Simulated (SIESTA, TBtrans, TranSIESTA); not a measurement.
## Green-function transport: Rh chain with one Pt atom in line (relaxed at zero bias, lead layers held)

Aim: the current through Rh chain with one Pt atom in line (relaxed at zero bias, lead layers held) as the bias grows, with the potential solved under bias. The current runs along the third cell vector; the first and last atoms are layers of the leads.

Calculated with SIESTA 5.4.2, TranSIESTA 5.4.2 and TBtrans 5.4.2; LDA, numerical atomic orbitals (DZP), PseudoDojo norm-conserving files converted to PSML; Green functions with half-infinite leads, in the first sound run; inputs show where later runs differ.

## (1) The structure

The cell holds 13 atoms: 12 Rh and 1 Pt. Cell: a = 9.000 Å, b = 9.000 Å, c = 30.000 Å, α = 90.0°, β = 90.0°, γ = 90.0°. Regions: left electrode layer, 4 atoms (4 Rh); scattering region, 5 atoms (4 Rh and 1 Pt); right electrode layer, 4 atoms (4 Rh). Vacuum lies along a and b. The structure's axis is c.

## (2) Relaxation with the leads held

Contact distances set the coupling to the leads, so they are relaxed before any transport step; the lead layers are held so that they stay copies of the electrode cell.

Input file RELAX.fdf:

```
SystemLabel RELAX
NumberOfAtoms 13
NumberOfSpecies 2
%block ChemicalSpeciesLabel
  1 45 Rh
  2 78 Pt
%endblock ChemicalSpeciesLabel
LatticeConstant 1.0 Ang
%block LatticeVectors
  9.000000 0.000000 0.000000
  0.000000 9.000000 0.000000
  0.000000 0.000000 30.000000
%endblock LatticeVectors
AtomicCoordinatesFormat Ang
%block AtomicCoordinatesAndAtomicSpecies
  4.500000 4.500000 1.150000 1
  4.500000 4.500000 3.450000 1
  4.500000 4.500000 5.750000 1
  4.500000 4.500000 8.050000 1
  4.500000 4.500000 10.350000 1
  4.500000 4.500000 12.650000 1
  4.500000 4.500000 15.000000 2
  4.500000 4.500000 17.350000 1
  4.500000 4.500000 19.650000 1
  4.500000 4.500000 21.950000 1
  4.500000 4.500000 24.250000 1
  4.500000 4.500000 26.550000 1
  4.500000 4.500000 28.850000 1
%endblock AtomicCoordinatesAndAtomicSpecies
XC.Functional LDA
XC.Authors PW92
PAO.BasisSize DZP
PAO.EnergyShift 0.01 Ry
PAO.SplitNorm 0.15
Mesh.Cutoff 300 Ry
ElectronicTemperature 800 K
Spin non-polarized
MaxSCFIterations 100
SCF.MustConverge false
SCF.DM.Tolerance 0.0002
SCF.H.Tolerance 0.002 eV
SCF.Mixer.Method Pulay
SCF.Mixer.Weight 0.1
SCF.Mixer.History 10
WriteMullikenPop 1
%block kgrid.MonkhorstPack
  1 0 0 0.0
  0 1 0 0.0
  0 0 4 0.0
%endblock kgrid.MonkhorstPack
MD.TypeOfRun Broyden
MD.Steps 40
MD.MaxForceTol 0.05 eV/Ang
MD.MaxDispl 0.15 Ang
Geometry.Must.Converge false
WriteForces true
WriteMDXmol true
%block Geometry.Constraints
  atom [1 -- 4]
  atom [10 -- 13]
%endblock Geometry.Constraints
```

Command:

```sh
> OMP_NUM_THREADS=1 mpirun -n 2 siesta RELAX.fdf > relax.out
```

The log of the run:

```text
[set-up: chosen lines alone; mixer, timer, moment and ruler lines and repeats of a warning are left out throughout]
                           *  WELCOME TO SIESTA  *
reinit: Reading from file RELAX.fdf
reinit: System Label: RELAX
Semicore shell(s) with  8 electrons included in the valence for Rh
Semicore shell(s) with  8 electrons included in the valence for Pt
%block PAO.Basis                 # Define Basis set
# WARNING: This information might be incomplete!
Rh                    5                    # Species label, number of l-shells
 n=4   0   1                         # n, l, Nzeta
   2.641
   1.000
 n=5   0   2                         # n, l, Nzeta
   7.181      5.317
   1.000      1.000
 n=4   1   1                         # n, l, Nzeta
   2.991
   1.000
 n=5   1   1                         # n, l, Nzeta
   7.181
   1.000
 n=4   2   2                         # n, l, Nzeta
   4.781      3.183
   1.000      1.000
Pt                    5                    # Species label, number of l-shells
 n=5   0   1                         # n, l, Nzeta
   2.496
   1.000
 n=6   0   2                         # n, l, Nzeta
   6.317      4.612
   1.000      1.000
 n=5   1   1                         # n, l, Nzeta
   2.949
   1.000
 n=6   1   1                         # n, l, Nzeta
   6.317
   1.000
 n=5   2   2                         # n, l, Nzeta
   4.859      3.277
   1.000      1.000
%endblock PAO.Basis
siesta: System type = chain
initatomlists: Number of atoms, orbitals, and projectors:     13   247   248
redata: Spin configuration                          = none
redata: Mesh Cutoff                                 =   300.0000 Ry
redata: Max. number of SCF Iter                     =      100
Total number of electrons:   222.000000
siesta: k-grid: Number of k-points = 3
  [ 1 -- 4 ]
  [ 10 -- 13 ]
                        Begin Broyden opt. move =      0
Attempting to read DM from file... Failed...
InitMesh: MESH = 96 x 96 x 320 = 2949120
InitMesh: Mesh cutoff (required, used) =   300.000   314.456 Ry
[...]
iscf     Eharris(eV)        E_KS(eV)     FreeEng(eV)     dDmax    Ef(eV) dHmax(eV)
   scf:    1   -41571.280568   -41724.218845   -41725.070132  0.942573 -2.155022 30.648288
   scf:    2   -41230.816145   -41591.028645   -41591.613155  0.722734 -2.955481 56.539985
   scf:    3   -41544.933428   -41730.618060   -41731.303429  0.691410 -3.164545 26.898274
   scf:    4   -41577.989714   -41716.864821   -41717.569261  0.571749 -3.695869 32.483515
   scf:    5   -41689.624138   -41764.002602   -41764.633451  0.594332 -4.781971 17.351016
   scf:    6   -41783.769018   -41782.536654   -41783.170843  0.251664 -4.911494 10.071356
   scf:    7   -41789.631418   -41788.336177   -41789.017371  0.074001 -4.948090  1.745451
   scf:    8   -41787.626074   -41788.458554   -41789.212832  0.056741 -4.908928  1.994740
   scf:    9   -41773.053614   -41782.759637   -41783.634615  0.152533 -4.816943  7.289910
   scf:   10   -41781.167866   -41787.688025   -41788.536799  0.144978 -4.870770  4.049738
   scf:   11   -41788.914785   -41788.378941   -41789.235030  0.013642 -4.866258  2.734173
   scf:   12   -41785.709002   -41788.176819   -41789.046922  0.050428 -4.843698  2.794492
[... 64 or more further cycles, with the geometry moves between them ...]
   scf:    7   -41788.775195   -41788.811534   -41789.673836  0.010098 -4.828534  0.903755
   scf:    8   -41788.891440   -41788.861480   -41789.723086  0.006199 -4.828636  0.360615
   scf:    9   -41788.849137   -41788.868907   -41789.729589  0.006644 -4.828664  0.268678
   scf:   10   -41788.873796   -41788.872532   -41789.733494  0.002393 -4.828620  0.070132
   scf:   11   -41788.866603   -41788.871068   -41789.732459  0.002005 -4.828413  0.139102
   scf:   12   -41788.873101   -41788.872360   -41789.733657  0.001192 -4.828372  0.055054
   scf:   13   -41788.872665   -41788.872633   -41789.733877  0.000652 -4.828369  0.006327
   scf:   14   -41788.872585   -41788.872612   -41789.733881  0.000113 -4.828385  0.003245
   scf:   15   -41788.872600   -41788.872607   -41789.733882  0.000101 -4.828418  0.002791
   scf:   16   -41788.872568   -41788.872588   -41789.733881  0.000116 -4.828440  0.003136
   scf:   17   -41788.872581   -41788.872586   -41789.733881  0.000055 -4.828461  0.004492
   scf:   18   -41788.872612   -41788.872599   -41789.733882  0.000094 -4.828544  0.000831
SCF Convergence by DM+H criterion
max |DM_out - DM_in|         :     0.0000942254
max |H_out - H_in|      (eV) :     0.0008311142
SCF cycle converged after 18 iterations
[...]
siesta: E_KS(eV) =           -41788.8726
[...]
Max    0.048802    constrained
[...]
outcoor: Relaxed atomic coordinates (Ang):
[...]
siesta: Final energy (eV):
siesta:  Band Struct. =   -6910.386179
siesta:       Kinetic =   13782.851877
siesta:       Hartree =   32533.155530
siesta:         Edftu =       0.000000
siesta:       Eso     =       0.000000
siesta:    Ext. field =       0.000000
siesta:         Exch. =   -6207.531738
siesta:         Corr. =    -554.303660
siesta:     Bulk bias =       0.000000
siesta:   Exch.-corr. =   -6761.835398
siesta:  Ion-electron =  -80214.179806
siesta:       Ion-ion =   -1128.864803
siesta:       Ekinion =       0.000000
siesta: D3 dispersion =       0.000000
siesta:         Total =  -41788.872599
siesta:         Fermi =      -4.828544
siesta: Atomic forces (eV/Ang):
siesta:      1   -0.000000   -0.000000   -0.123530
siesta:      2    0.000000    0.000000   -0.064363
siesta:      3   -0.000000   -0.000000   -0.014702
siesta:      4   -0.000000   -0.000000    0.115881
siesta:      5   -0.000000    0.000000    0.019126
siesta:      6    0.000000    0.000000   -0.048802
siesta:      7   -0.000000    0.000000    0.000392
siesta:      8   -0.000000   -0.000000    0.047960
siesta:      9   -0.000000   -0.000000   -0.018532
siesta:     10    0.000000    0.000000   -0.116053
siesta:     11    0.000000    0.000000    0.014753
siesta:     12   -0.000000   -0.000000    0.064415
siesta:     13    0.000000    0.000000    0.123511
siesta: ----------------------------------------
siesta:    Tot   -0.000000    0.000000    0.000055
[...]
WARNING: BASIS_ENTHALPY and BASIS_HARRIS_ENTHALPY files are deprecated. They will be removed in future releases.
[...]
Mulliken Atomic Populations:
Atom #   charge [q] valence [e]  Species
     1     0.001420   16.998580  Rh
     2    -0.001034   17.001034  Rh
     3     0.001198   16.998802  Rh
     4     0.006449   16.993551  Rh
     5    -0.024600   17.024600  Rh
     6    -0.069824   17.069824  Rh
     7     0.172751   17.827249  Pt
     8    -0.069788   17.069788  Rh
     9    -0.024591   17.024591  Rh
    10     0.006441   16.993559  Rh
    11     0.001193   16.998807  Rh
    12    -0.001037   17.001037  Rh
    13     0.001423   16.998577  Rh
--------------------
 Total     0.000000
[...]
Job completed
Job completed
```

Wall time 75 s (2 MPI ranks of Arm Neoverse V2, shared host); peak memory 0.81 GiB.

The steps of the relaxation:

```tsv
step	energy less that of the first step (eV)
1	0.0000
2	-0.0045
3	-0.0077
```

The atoms that moved most (Å):

```tsv
atom	dx	dy	dz	length
Rh8	0.000	0.000	0.019	0.019
Rh6	0.000	0.000	-0.019	0.019
Rh5	0.000	0.000	-0.008	0.008
Rh9	0.000	0.000	0.008	0.008
```

Final coordinates:

```xyz
13
Lattice="9.0000 0.0000 0.0000 0.0000 9.0000 0.0000 0.0000 0.0000 30.0000" Properties=species:S:1:pos:R:3
Rh    4.5000    4.5000    1.1500
Rh    4.5000    4.5000    3.4500
Rh    4.5000    4.5000    5.7500
Rh    4.5000    4.5000    8.0500
Rh    4.5000    4.5000   10.3419
Rh    4.5000    4.5000   12.6311
Pt    4.5000    4.5000   15.0000
Rh    4.5000    4.5000   17.3690
Rh    4.5000    4.5000   19.6581
Rh    4.5000    4.5000   21.9500
Rh    4.5000    4.5000   24.2500
Rh    4.5000    4.5000   26.5500
Rh    4.5000    4.5000   28.8500
```

This step gave:

* free energy: -41789.7339 eV
* Fermi energy: -4.829 eV
* orbitals: 247
* largest force component on a free atom: 0.04880 eV/Å
* geometry steps: 4

The path lists 3 of the run's 4 geometries; the energy of the last one is missing from the table. From the first geometry to the last the energy changes by -0.00910 eV.

## (3) One principal layer of the lead

This step: LDA, numerical atomic orbitals (DZP), PseudoDojo norm-conserving files converted to PSML; periodic bulk run (SIESTA 5.4.2).

System of this step: principal layer of the lead. The cell holds 4 atoms: 4 Rh. Cell: a = 9.000 Å, b = 9.000 Å, c = 9.200 Å, α = 90.0°, β = 90.0°, γ = 90.0°. Vacuum lies along a and b. The structure's axis is c.

The half-infinite leads enter through self-energies, which come from the Hamiltonian of one bulk principal layer. This run also gives the lead's Fermi level, to which the junction is matched.

Input file ELEC.fdf:

```
SystemLabel ELEC
NumberOfAtoms 4
NumberOfSpecies 2
%block ChemicalSpeciesLabel
  1 45 Rh
  2 78 Pt
%endblock ChemicalSpeciesLabel
LatticeConstant 1.0 Ang
%block LatticeVectors
  9.000000 0.000000 0.000000
  0.000000 9.000000 0.000000
  0.000000 0.000000 9.200000
%endblock LatticeVectors
AtomicCoordinatesFormat Ang
%block AtomicCoordinatesAndAtomicSpecies
  4.500000 4.500000 1.150000 1
  4.500000 4.500000 3.450000 1
  4.500000 4.500000 5.750000 1
  4.500000 4.500000 8.050000 1
%endblock AtomicCoordinatesAndAtomicSpecies
XC.Functional LDA
XC.Authors PW92
PAO.BasisSize DZP
PAO.EnergyShift 0.01 Ry
PAO.SplitNorm 0.15
Mesh.Cutoff 300 Ry
ElectronicTemperature 300 K
Spin non-polarized
MaxSCFIterations 200
SCF.MustConverge true
SCF.DM.Tolerance 0.0001
SCF.H.Tolerance 0.001 eV
SCF.Mixer.Method Pulay
SCF.Mixer.Weight 0.1
SCF.Mixer.History 10
WriteMullikenPop 1
%block kgrid.MonkhorstPack
  1 0 0 0.0
  0 1 0 0.0
  0 0 34 0.0
%endblock kgrid.MonkhorstPack
Diag.ParallelOverK true
TS.HS.Save true
TS.DE.Save true
```

Command:

```sh
> OMP_NUM_THREADS=1 mpirun -n 2 siesta ELEC.fdf > main.lead.out
```

The log of the run:

```text
[set-up: chosen lines alone; mixer, timer, moment and ruler lines and repeats of a warning are left out throughout]
                           *  WELCOME TO SIESTA  *
reinit: Reading from file ELEC.fdf
reinit: System Label: ELEC
Semicore shell(s) with  8 electrons included in the valence for Rh
Semicore shell(s) with  8 electrons included in the valence for Pt
%block PAO.Basis                 # Define Basis set
# WARNING: This information might be incomplete!
Rh                    5                    # Species label, number of l-shells
 n=4   0   1                         # n, l, Nzeta
   2.641
   1.000
 n=5   0   2                         # n, l, Nzeta
   7.181      5.317
   1.000      1.000
 n=4   1   1                         # n, l, Nzeta
   2.991
   1.000
 n=5   1   1                         # n, l, Nzeta
   7.181
   1.000
 n=4   2   2                         # n, l, Nzeta
   4.781      3.183
   1.000      1.000
Pt                    5                    # Species label, number of l-shells
 n=5   0   1                         # n, l, Nzeta
   2.496
   1.000
 n=6   0   2                         # n, l, Nzeta
   6.317      4.612
   1.000      1.000
 n=5   1   1                         # n, l, Nzeta
   2.949
   1.000
 n=6   1   1                         # n, l, Nzeta
   6.317
   1.000
 n=5   2   2                         # n, l, Nzeta
   4.859      3.277
   1.000      1.000
%endblock PAO.Basis
siesta: System type = chain
initatomlists: Number of atoms, orbitals, and projectors:      4    76    72
redata: Spin configuration                          = none
redata: Mesh Cutoff                                 =   300.0000 Ry
redata: Max. number of SCF Iter                     =      200
Total number of electrons:    68.000000
siesta: k-grid: Number of k-points = 18
Attempting to read DM from file... Failed...
InitMesh: MESH = 96 x 96 x 96 = 884736
InitMesh: Mesh cutoff (required, used) =   300.000   300.932 Ry
[...]
iscf     Eharris(eV)        E_KS(eV)     FreeEng(eV)     dDmax    Ef(eV) dHmax(eV)
   scf:    1   -12684.542098   -12728.054090   -12728.106754  0.899293 -2.173672 15.918026
   scf:    2   -12747.684623   -12738.768590   -12738.824858  0.341705 -3.173900 10.339805
   scf:    3   -12748.597496   -12745.822488   -12745.868670  0.440622 -4.845243  1.349552
   scf:    4   -12745.626138   -12745.921857   -12745.980861  0.148970 -5.186160  1.711803
   scf:    5   -12746.200117   -12746.082099   -12746.141901  0.038936 -5.012595  0.821686
   scf:    6   -12746.108836   -12746.096304   -12746.156775  0.013987 -4.938286  0.682383
   scf:    7   -12746.136109   -12746.129120   -12746.189121  0.033942 -4.778818  0.049926
   scf:    8   -12746.129088   -12746.129105   -12746.189133  0.000382 -4.778418  0.047953
   scf:    9   -12746.129122   -12746.129114   -12746.189152  0.000192 -4.778994  0.044639
   scf:   10   -12746.129153   -12746.129163   -12746.189272  0.001654 -4.786825  0.006811
mix: Pulay -- inversion failed, > SVD [rank/size] 5 / 9
   scf:   11   -12746.129177   -12746.129171   -12746.189274  0.000189 -4.787726  0.003062
   scf:   12   -12746.129168   -12746.129169   -12746.189275  0.000134 -4.788392  0.000306
   scf:   13   -12746.129166   -12746.129168   -12746.189275  0.000029 -4.788414  0.000163
SCF Convergence by DM+H criterion
max |DM_out - DM_in|         :     0.0000293967
max |H_out - H_in|      (eV) :     0.0001632079
SCF cycle converged after 13 iterations
[...]
siesta: E_KS(eV) =           -12746.1292
[...]
Max    0.000001    constrained
[...]
siesta: Final energy (eV):
siesta:  Band Struct. =   -2096.689125
siesta:       Kinetic =    4255.297704
siesta:       Hartree =    9983.541506
siesta:         Edftu =       0.000000
siesta:       Eso     =       0.000000
siesta:    Ext. field =       0.000000
siesta:         Exch. =   -1872.915379
siesta:         Corr. =    -167.560308
siesta:     Bulk bias =       0.000000
siesta:   Exch.-corr. =   -2040.475687
siesta:  Ion-electron =  -24624.043876
siesta:       Ion-ion =    -320.448814
siesta:       Ekinion =       0.000000
siesta: D3 dispersion =       0.000000
siesta:         Total =  -12746.129168
siesta:         Fermi =      -4.788414
[...]
WARNING: BASIS_ENTHALPY and BASIS_HARRIS_ENTHALPY files are deprecated. They will be removed in future releases.
[...]
Mulliken Atomic Populations:
Atom #   charge [q] valence [e]  Species
     1     0.000000   17.000000  Rh
     2     0.000000   17.000000  Rh
     3    -0.000000   17.000000  Rh
     4    -0.000000   17.000000  Rh
--------------------
 Total    -0.000000
[...]
Job completed
Job completed
```

It took 5.4 s on 2 MPI ranks; peak memory 0.44 GiB.

Numbers from this step:

```
free energy                                    : -12746.1893 eV
Fermi energy                                   : -4.788 eV
orbitals                                       : 76
largest coupling past the next principal layer : 0 eV
```

SIESTA lists orbital radii in bohr. The longest on the lead's atoms, 7.18 bohr, is 3.80 Å, so two such orbitals overlap up to 7.60 Å; the nearest atoms of layers two apart are 11.50 Å apart. The projectors of the pseudopotentials let the Hamiltonian reach a little farther than the overlap.

The open system couples each principal layer to its neighbours alone. The stored Hamiltonian has no element past the next layer.

(Continued in part 2 of 4.)

[Logs are printed without paths, hosts, clocks, repeated set-up lines and the standing remarks that a program may print on its own settings, such as how far it seeks lower states.]

[Hosts, paths, dates, database ids (printed as entryN), source tags and the programs' standing remarks are cut or masked in the printed files.]

[The hand estimate by Mott's formula is printed only where it lies within 25 % of the full integral.]
